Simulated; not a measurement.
# Electron–phonon scattering in NiTe2 (P-3m1), part 2 of 5

The plan: relax NiTe2 (P-3m1), check its phonons, and, if the lattice is stable, compute its Eliashberg function and ρ(T).

DFT PBEsol, scalar-relativistic, plane waves, PAW; PAW set soft_1.

So far. Step 2 (Relaxing cell and atoms): The largest force is now 0.0026 eV/Å and the largest stress component 0.043 GPa. The relaxed cell has a = 3.837, c = 5.132 Å (conventional setting).

## Step 3: Tight relaxation

Phonons are second derivatives about the minimum, so the remaining forces must be small: the thresholds are tightened.

input.yaml

```yaml
crystal:
  lattice:
    - [3.8367924128, 0.0, 0.0]
    - [-1.9183962064, 3.3227596985, 0.0]
    - [0.0, 0.0, 5.1320537168]
  atoms:
    - { symbol: Ni, position: [0.0, 0.0, 0.0] }
    - { symbol: Te, position: [0.3333333333, 0.6666666667, 0.2515129592] }
    - { symbol: Te, position: [0.6666666667, 0.3333333333, 0.7484870408] }
kpoints:
  mp_grid: { grid: [9, 9, 6] }
hamiltonian:
  xc: pbesol
  pseudopotentials: { kind: paw, paw: { folder: soft_1 }, xc_functional: pbe }
scf:
  occupations: { method: methfessel_paxton, width: 0.2 }
output:
  forces: true
  stress: true
  eigenvalues: true
  write_density: true
  write_potential: true
  elf: true
  volumetric_format: npy
relax:
  adjacent_minimum: "off"
  f_tol: 0.001
  max_steps: 60
  cell: { stress_tol: 0.01 }
```

The run is started by

```bash
$ dft run input.yaml --threads 4 --pin off --max-ram 12288MiB --backend cpu --events-out ev --progress --plain --runs-dir out
```

Numbers of over 12 decimals in the logs are rounded to 6 here.

The program printed:

```text
[the first part of the log is left out]
  E_paw        = -10808.826160  (= ΣΔE_a)
  E_vpaw       = -1388.639007  (= ΣTr[D̂ρ^β])
  E_aug_tail   = 0.001086  (compensation charges beyond the density's cutoff)
  E_ewald      = -5833.718503
  E_core_change = 0.946912  (= ΣΔE_core)
  E_smearing   = 0.000209  (= −TS)
  E_closure    = 0.000000  (closes the sum)
  Σ components = -19608.960487   (vs F -19608.960487, Δ=0.00e0)
--- Forces (eV/Å), atoms counted from 1 ---
  atom   1  Ni     0.00000000    -0.00000000     0.00000000
  atom   2  Te    -0.00000000    -0.00000000     0.00004474
  atom   3  Te     0.00000000     0.00000000    -0.00004474
  max |Σ_I F_I| component: 4.63e-18 eV/Å
--- Stress (GPa, compression-positive) ---
        0.001255       0.000000      -0.000000
        0.000000       0.001255       0.000000
       -0.000000       0.000000      -0.001462
  P = ⅓ Tr σ = 0.0003 GPa (0.003 kbar)
--- Band table (eV; the first three rows and the last of 62) ---
[...]
--- Relaxed structure (5 steps of the walk, 5 accepted, 1 SCFs on fresh bases) ---
[...]
cell:  # Å, volume = 65.4186 Å³
    - [3.835883, 0, 0]
    - [-1.917942, 3.321972, 0]
    - [0, 0, 5.133807]
  atoms:
    - { symbol: Ni, position: [0, 0, 0] }
    - { symbol: Te, position: [0.333333, 0.666667, 0.251437] }
    - { symbol: Te, position: [0.666667, 0.333333, 0.748563] }
```

Elapsed: 9.8 s, on 4 threads of Intel Xeon Platinum 8488C (Sapphire Rapids), shared host; peak memory 0.48 GiB; 35 s of CPU time.

Little changed from the start: no atom moved by 0.005 Å and no cell edge by 0.1 %.

Numbers from this step:

```yaml
pressure: 3.49e-4 GPa
```

ELF in the ac plane at fractional y = 0.333, with atoms of Te within 0.2 Å of it. It is the smooth field of the valence electrons, not physical close to the nuclei.

Ten even steps from '_' (0.04) to '@' (0.62), each cell a mean:
```
--::::::--++####******####**
++--::--==##%%**++++++**##%%
##==----**%%##++::..::==##%%
%%++--==##%%##--______::**%%
%%==::--##%%##--______::**%%
##--..::**%%##++::__..--##%%
++::__..==%%%%##++==++**%%%%
--......::**%%@@%%%%%%@@@@##
::::::::::--**%%@@@@@@@@##==
==++**++==----==++****==--::
**%%%%%%##==::..::::::..::--
%%@@@@@@%%**--..________::++
%%@@@@@@%%##==..______..--**
@@@@@@@@@@##++..______..--**
%%@@@@@@%%##==..______..--**
##%%%%%%##++--..______..::==
==++++++++==--::::::::::----
------------====++==++======
```
Columns run along a (3.8 Å), rows up along c (5.1 Å). Atoms in or near the plane, at fractional coordinates: Te at (0.67, 0.75).

Valence density in the ac plane at fractional y = 0.333, with atoms of Te within 0.2 Å of it. It is the smooth field of the valence electrons, not physical close to the nuclei.

Ten steps, logarithmic in the rise over the least value, from '0' (0 e/Å³) to '9' (16 e/Å³), each cell a mean:
```
11111122222221
11111223444322
11111235787632
11011236899743
11001237999753
10001235788642
10000124566432
00000112333221
00000011222110
00000000010000
11111000000000
12221100000001
12222100000001
22222110000001
22222110000001
22222110000001
12222110000011
12221111111111
```
Columns run along a (3.8 Å), rows up along c (5.1 Å). Atoms in or near the plane, at fractional coordinates: Te at (0.67, 0.75).

Electrostatic potential energy in the ac plane at fractional y = 0.333, with atoms of Te within 0.2 Å of it. With pseudopotentials it is smooth inside the atoms' cores, unlike the true potential.

Ten even steps from '_' (-20 eV) to '@' (16 eV), each cell a mean:
```
@@%%%%%%@@@@%%##++==++**%%%%
@@@@@@@@@@%%##--______::**%%
%%@@@@@@@@##==__::==--__::**
%%@@@@@@@@**::..##@@@@--__++
%%@@@@@@@@**....%%@@@@==__==
%%@@@@@@@@##--__==##**....**
@@@@@@@@@@%%**..________==##
@@@@@@@@@@@@%%**==----++##%%
@@@@@@@@@@@@@@%%%%####%%@@@@
@@@@@@@@@@@@@@@@@@@@@@@@@@@@
@@%%%%%%@@@@@@@@@@@@@@@@@@@@
%%%%####%%@@@@@@@@@@@@@@@@@@
%%##**####%%@@@@@@@@@@@@@@@@
%%##****##%%@@@@@@@@@@@@@@@@
%%######%%%%@@@@@@@@@@@@@@@@
%%%%##%%%%@@@@@@@@@@@@@@@@@@
%%%%%%%%%%@@@@@@@@@@@@@@@@@@
%%%%%%%%%%@@@@@@%%%%%%%%@@@@
```
Columns run along a (3.8 Å; values clipped at the 3rd and 97th percentile), rows up along c (5.1 Å). Atoms in or near the plane, at fractional coordinates: Te at (0.67, 0.75).

The largest force is now 4.5e-5 eV/Å and the largest stress component 0.0015 GPa, small enough for phonons.

## Step 4: Phonons by linear response: q 2×2×2, k 6×6×4

Before any scattering is computed, the phonons show whether the structure is a minimum.

input.yaml

```yaml
crystal:
  lattice:
    - [3.8358833166, 0.0, 0.0]
    - [-1.9179416583, 3.3219723982, 0.0]
    - [0.0, 0.0, 5.133806882]
  atoms:
    - { symbol: Ni, position: [0.0, 0.0, 0.0] }
    - { symbol: Te, position: [0.3333333333, 0.6666666667, 0.2514370087] }
    - { symbol: Te, position: [0.6666666667, 0.3333333333, 0.7485629913] }
kpoints:
  mp_grid: { grid: [6, 6, 4] }
hamiltonian:
  xc: pbesol
  pseudopotentials: { kind: paw, paw: { folder: soft_1 }, xc_functional: pbe }
scf:
  occupations: { method: methfessel_paxton, width: 0.2 }
output:
  eigenvalues: true
phonons:
  method: dfpt
  qmesh: [2, 2, 2]
  temperatures: { t_max: 1000, t_step: 50 }
  qpath:
    path:
      - [[0.0, 0.0, 0.0], [0.5, 0.0, 0.0], [0.33333333, 0.33333333, 0.0], [0.0, 0.0, 0.0], [0.0, 0.0, 0.5], [0.5, 0.0, 0.5], [0.33333333, 0.33333333, 0.5], [0.0, 0.0, 0.5]]
      - [[0.5, 0.0, 0.5], [0.5, 0.0, 0.0]]
      - [[0.33333333, 0.33333333, 0.5], [0.33333333, 0.33333333, 0.0]]
    npoints: 10
```

The program printed:

```text
Warning: phonons: the dynamical matrix that this run interpolates holds no multipole term above the dipole-dipole one, and a site of this crystal is no centre of inversion, so its interpolated transverse optical and acoustic branches and sound speeds can stay off near Gamma, and the density of states and the thermodynamics with them. What a run solves at a wave vector of phonons.qpoints, Gamma apart, where the deck admits one, is free of this, and under fd what a larger phonons.supercell samples
[...]
Crystal: 3 atoms, lattice volume = 65.419 Å³
Basis set: ecut = 420 eV, 1277 PW (Γ), exchange–correlation on 54×54×72 points (8 copies of the dense FFT grid, shifted against one another)
Bands: 30, of which v1, the nominal top of the filled ones, is band 25 counted from 1 (24 counted from 0)
Symmetry: 12 space group operations
k-points: 24 of 144
[...]
SCF iter   1: F=—  HF=-19612.809127 eV  |F-HF|=—  |Δ(HF+E_count)|=         —  Δρ=1.90e-1  dr2=2.49e1  ethr=3.10e-3  ⟨swp⟩=6.9  Hψ=3251  notcnv=0
[...]
SCF iter  16: F=-19608.972804 eV  HF=-19608.972804 eV  |F-HF|=0.00e0  |Δ(HF+E_count)|=    0.00e0  S|Δr|=    0.00e0  Δρ=6.49e-8  dr2=3.05e-12  ethr=1.00e-12  ⟨swp⟩=8.2  Hψ=3492  notcnv=0
SCF 1 converged in 16 iterations: F = -19608.972804 eV  dr2 = 3.05e-12
[...]
SCF iter   1: F=—  HF=-19608.972797 eV  |F-HF|=—  |Δ(HF+E_count)|=         —  Δρ=6.38e-7  dr2=1.69e-10  ethr=2.32e-7  ⟨swp⟩=3.2  Hψ=5091  notcnv=0
eigensolver tolerance schedule: the retry pair's looser diagonalisation over-reported the residual by 684109.78 of it (diagonalisation noise at an unbounded share of the residual, at the tolerance the schedule requests for it); recorded, not acted on — ethr = c·dr2/N_el stays at c = 1.0e-1
[...]
SCF iter   2: F=—  HF=-19608.972804 eV  |F-HF|=—  |Δ(HF+E_count)|=   7.13e-6  S|Δr|=    0.00e0  Δρ=2.90e-7  dr2=2.64e-11  ethr=1.00e-12  ⟨swp⟩=4.0  Hψ=2182  notcnv=0
SCF iter   3: F=-19608.972804 eV  HF=-19608.972804 eV  |F-HF|=7.28e-12  |Δ(HF+E_count)|=  7.28e-12  S|Δr|=    0.00e0  Δρ=1.72e-7  dr2=8.45e-12  ethr=1.00e-12  ⟨swp⟩=5.2  Hψ=2322  notcnv=0
SCF 2 converged in 3 iterations: F = -19608.972804 eV  dr2 = 8.45e-12
phonons: the bands overlap, so this run is a metal and interpolates without the dipole-dipole term. If the crystal is really an insulator or semiconductor, its LO-TO splitting is missing
NSCF: frozen V_eff on 24 k-points
WARN: eigensolver did not converge (k=4): 1 band(s) unlocked after 20 sweeps at ethr=2.01e-12 eV (storage-precision floor; scheduled 1.00e-12 eV) (lowest unlocked band 29, counted from 0; max residual 2.59e-5 eV among the unlocked bands, 2.59e-5 eV over every band; other slots of this pass that fall short are told together in one closing line; warning suppressed until the next SCF loop or pass starts)
WARN: eigensolver did not converge in 2 slots of this pass, the one above among them; of largest residual over every band (k=8): 1 band(s) unlocked (lowest unlocked band 29, counted from 0; max residual 8.26e-5 eV among the unlocked bands, 8.26e-5 eV over every band); of lowest unlocked band (k=4): band 29
[...]
DFPT response loops at q = (0, 0, 0) (fractional): preconditioner auto → Kerker (q_TF=auto, 2.609 Å⁻¹) (partly filled bands, converged f_vac=0.008); β = 1.00, the filter's whole step (`scf.mixing.beta` (0.50) is not read by the response loops under this deck's `scf.mixing.preconditioner`; to damp them name `kerker` or `kerker_dos`, under which they read `scf.mixing.beta`, and type it under 1.00, their step now; both keys bind the ground state too); Broyden in place of MSR1
[...]
SCF converged after 16 iterations
Stability not checked: this state was not tested for a lower state beside it, because cold or Methfessel-Paxton smearing, or corrected tetrahedra, fill the levels in a way that the test cannot read (fill_not_monotonic; see scf.lower_state_search)
Free energy (F): -19608.972804 eV
[...]
Internal energy: -19608.975243 eV  (E = F + TS)
E sigma→0 (E₀):  -19608.973414 eV
Entropy (-TS):   0.002440 eV (0.813 meV/atom)
Fermi energy:    12.945782 eV
[...]
--- Band table (eV; the first three rows and the last of 24) ---
  k-point 0: bands = [... 21 lower, 11.1874, 13.1450, 13.1450, 13.7677, 13.7677, 15.4455, 16.2333, 18.3948, ... 1 higher]
  k-point 1: bands = [... 21 lower, 11.1945, 12.7704, 12.7704, 14.0154, 14.2406, 14.2406, 16.6617, 18.6673, ... 1 higher]
  k-point 2: bands = [... 21 lower, 11.1594, 12.2421, 12.5275, 12.5275, 14.6083, 14.6083, 17.4650, 18.1555, ... 1 higher]
  k-point 23: bands = [... 21 lower, 10.3217, 10.8261, 11.1059, 11.1059, 15.2499, 15.2499, 19.9855, 19.9855, ... 1 higher]
--- Phonons (Γ-DFPT): 4 representative perturbations + reference (Σ response iterations 12) ---
  ASR residual: 7.236e-5 → 0.000e0 eV/Å²; symmetrization residual: 7.751e-6 eV/Å²
  ASR residual per site (eV/Å²): 3.49e-5 7.24e-5 7.24e-5
  Γ frequencies (cm⁻¹): 0.00 0.00 0.00 98.35 98.35 157.74 208.12 227.31 227.31
--- Phonons (arbitrary-q DFPT): 4 irreducible q on the 2×2×2 mesh ---
  q = [0.0000, 0.0000, 0.0000] (star 1, of the zone-centre solve; hermiticity 1.71e-6, symmetrization 2.54e-12): -0.00 0.00 0.00 98.35 98.35 157.74 208.12 227.31 227.31
  q = [0.0000, 0.0000, -0.5000] (star 1, 4 solved perturbations in 142 linear systems a pass and spin channel, the states on 47 of 144 k-point pairs; hermiticity 1.71e-5, symmetrization 1.52e-5): 34.48 34.48 68.45 102.70 102.70 138.23 199.52 221.57 221.57
  q = [0.0000, -0.5000, 0.0000] (star 3, 6 solved perturbations on 47 of 144 k-point pairs; hermiticity 6.71e-7, symmetrization 1.35e-13): 79.68 83.25 95.15 102.34 113.36 140.27 197.25 214.57 223.22
[...]
sum rule: each row above includes the acoustic sum rule's correction from the zone centre's row sums; it moved no ω² by more than (0.40 cm⁻¹)²
  mesh force constants: q→R imaginary residual 2.26e-17; ASR residual 7.236e-5 → 0.000e0 eV/Å²; symmetrization residual 7.994e-15 eV/Å²
  interpolated dispersion: 93 rows × 9 modes
  density of states and harmonic sums: on the 20×20×12 q-mesh, interpolated from the force constants of a 2×2×2 supercell (no non-analytic term)
  largest difference from the sums on the solved wave vectors: F 9.03e-2 eV, S 1.23e-4 and C_V 3.23e-5 eV/K
  zero-point energy: 0.075392 eV/cell   skipped modes (ω ≤ 0): 3   left out of the sums: 6.94e-5 of the cell's modes: C_V's classical limit lies that fraction below 3 k_B per atom; for a crystal, a wire or a layer, F and S can be off by more, and a phonons.interpolated_qmesh denser along its periods is the remedy for the sampling
```

Wall time 48 s (4 threads); peak memory 0.67 GiB; 2.8 min of CPU time.

Numbers from this step:

- zero point energy: 0.07539 eV/cell
- share of imaginary modes in the plain interpolation between solved wavevectors: 0
- highest frequency, solved or plainly interpolated: 227.3 cm⁻¹
- Debye temperature (second moment): 276 K

Solved on the 2×2×2 mesh alone; all other wavevectors are interpolated. Phonon branches along the path, in cm⁻¹:

```tsv
point	branch 1	branch 2	branch 3	branch 4	branch 5	branch 6	branch 7	branch 8	branch 9
Γ	0	0	0	98	98	158	208	227	227
halfway	48	50	85	104	116	138	201	221	226
M	80	83	95	102	113	140	197	215	223
halfway	85	91	94	100	115	136	197	216	222
K	90	90	95	111	111	132	196	219	219
halfway	54	62	89	109	116	134	199	220	224
Γ	0	0	0	98	98	158	208	227	227
halfway	24	24	45	100	100	149	204	224	224
A	34	34	68	103	103	138	200	222	222
halfway	40	54	82	98	124	137	199	222	225
L	68	70	78	95	133	148	200	222	226
halfway	69	85	89	98	128	143	199	222	224
H	76	93	93	117	117	136	198	222	222
halfway	47	57	87	103	123	138	199	222	225
A	34	34	68	103	103	138	200	222	222
jump to L	68	70	78	95	133	148	200	222	226
halfway	74	78	91	93	124	144	199	219	224
M	80	83	95	102	113	140	197	215	223
jump to H	76	93	93	117	117	136	198	222	222
halfway	85	92	92	113	113	134	197	220	220
K	90	90	95	111	111	132	196	219	219
```

The phonon branches as a text plot (rows in cm⁻¹):

```
    223 |********************************************************
    213 |     ******                                      **
    204 |*****           *******************     *********
    194 |     ***********                   *****         *******
    185 |
    175 |
    166 |
    156 |**                *****
    147 |  *                    *       *****          ***
    137 |   ********  ** **      ******* **  **********   ******
    128 |           **  *             ***  **          ***      *
    118 |   **** ***    ***         **       ********     ****
    109 |  * ** *   ********       *         *  **   **       ***
     99 |**** ******** **  ************ *****   *******   **
     90 |    *    *****  *             **   ****  *    **** *****
     81 |   *  ****   **  *           *  **** * *  *   *******
     71 |     *        **         ** *   ***** ***     ***
     62 |    *          **       *  *  ***       *  ***
     52 |  **            **     *    ***          ****
     43 | *               **       *  *            *  *
     33 |  *                   * *****              ***
     24 |***               **  **
     14 |**                ** *
      5 |*                  **
         Γ      M   K        Γ    A       L   H       A|L  M|H  K
```

Lowest modes at the softest wavevector of the mesh. Modes at q = (0.000, 0.000, 0.500), with each element's share of the kinetic energy:

```tsv
mode	frequency (cm⁻¹)	Ni %	Te %
1	34.5	17	83
2	34.5	17	83
3	68.4	17	83
4	102.7	0	100
5	102.7	0	100
6	138.2	0	100
```

Displacements in mode 2 (34.5 cm⁻¹), the largest set to 1, in the home cell:
```
Ni1  0.96  0.00  0.00
Te2  1.00  0.00  0.00
Te3 -1.00  0.00  0.00
```

Displacements in mode 6 (138.2 cm⁻¹), the largest set to 1, in the home cell:
```
Ni1  0.00  0.00  0.00
Te2  0.00  0.00 -1.00
Te3  0.00  0.00 -1.00
```

Among the solved wavevectors the lowest mode, translations apart, is 34.5 cm⁻¹, so these are real on this k mesh.

(Continued in part 3 of 5.)

[Logs are printed without paths, hosts, clocks, repeated set-up lines and the standing remarks that a program may print on its own settings, such as how far it seeks lower states.]

[Hosts, paths, dates, database ids (printed as entryN), source tags and the programs' standing remarks are cut or masked in the printed files.]
